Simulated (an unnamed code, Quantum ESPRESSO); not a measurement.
## GaP [001], zinc blende: pulling along c

The c axis is held at a set length while the cell relaxes sideways. How do the lateral strain and the stress follow? The strained cell has c along the load; unstrained it is a = 3.8459 Å, b = 3.8459 Å, c = 5.4389 Å, α = 90.00°, β = 90.00°, γ = 90.00°, with 4 atoms.

Calculated with the unnamed code, PBEsol, PAW files of the set soft_1, cutoff 600 eV, Fermi–Dirac smearing 0.02 eV, k-mesh 7×7×5, no spin polarisation, no spin-orbit coupling.

Relaxed positions at 0 %:

```
atom       x       y       z
  Ga  0.0000  0.0000  0.0000
  Ga  0.5000  0.5000  0.5000
   P  0.5000  0.0000  0.7500
   P  0.0000  0.5000  0.2500
```

| ε_c (%) | a (Å) | c (Å) | ε_a (%) | σ (GPa, tension positive) |
| --- | --- | --- | --- | --- |
| −3 | 3.8839 | 5.2758 | 0.988 | −2.71 |
| −2 | 3.8710 | 5.3301 | 0.652 | −1.82 |
| −1 | 3.8585 | 5.3845 | 0.328 | −0.90 |
| 0 | 3.8463 | 5.4389 | 0.010 | 0.06 |
| 2 | 3.8236 | 5.5477 | −0.581 | 2.07 |
| 3 | 3.8128 | 5.6021 | −0.861 | 3.12 |

**Question.** Fit both responses and give the free strain and the stress at +1 %, a row left out above.

Least squares with y = y0 + y1 ε + y2 ε² (ε in %) gives ε_a = 0.012 + (−0.3083) ε + (0.0057) ε² and σ = 0.06 + (0.972) ε + (0.016) ε² GPa. The linear terms put the ratio of free to applied strain at −0.308 and the Young modulus at 97 GPa.

At +1 % the free strain comes out as −0.290 %. The run itself gives −0.280 %, so the estimate misses by 0.010 %, more than the largest misfit of the fitted rows (0.002 %).

The stress comes out as 1.05 GPa. The run itself gives 1.06 GPa, so the estimate misses by 0.01 GPa, a rounding's worth.

Along a cube axis ν = C12/(C11 + C12) and Y = (C11 − C12)(C11 + 2C12)/(C11 + C12), so C11 = Y(1 − ν)/[(1 + ν)(1 − 2ν)] = 134 GPa and C12 = 60 GPa.

The positive ε² term means that the crystal stiffens in tension.

The same fit over all rows at other levels or in other programs gives the strain ratio = −0.307 with PBEsol (Quantum ESPRESSO, GBRV) and −0.308 with PBEsol (Quantum ESPRESSO, PseudoDojo).

Wall times in the study that this comes from, which may hold more runs than are used here (PBEsol, GaP), on shared hosts:

| program | run | atoms | k-mesh | cutoff | hardware | runs | wall time |
| --- | --- | --- | --- | --- | --- | --- | --- |
| unnamed code | cell relaxation | 2 | 9×9×9 | 600 eV | 4 threads of Arm Neoverse V1 | 1 | 3.9 s |
| unnamed code | cell relaxation and bands | 4 | 7×7×5 | 600 eV | 4 threads of Arm Neoverse V1 | 7 | 12 to 15 s each |

[Logs are printed without paths, hosts, clocks, repeated set-up lines and the standing remarks that a program may print on its own settings, such as how far it seeks lower states.]

[This study's Quantum ESPRESSO runs used version 7.5.]
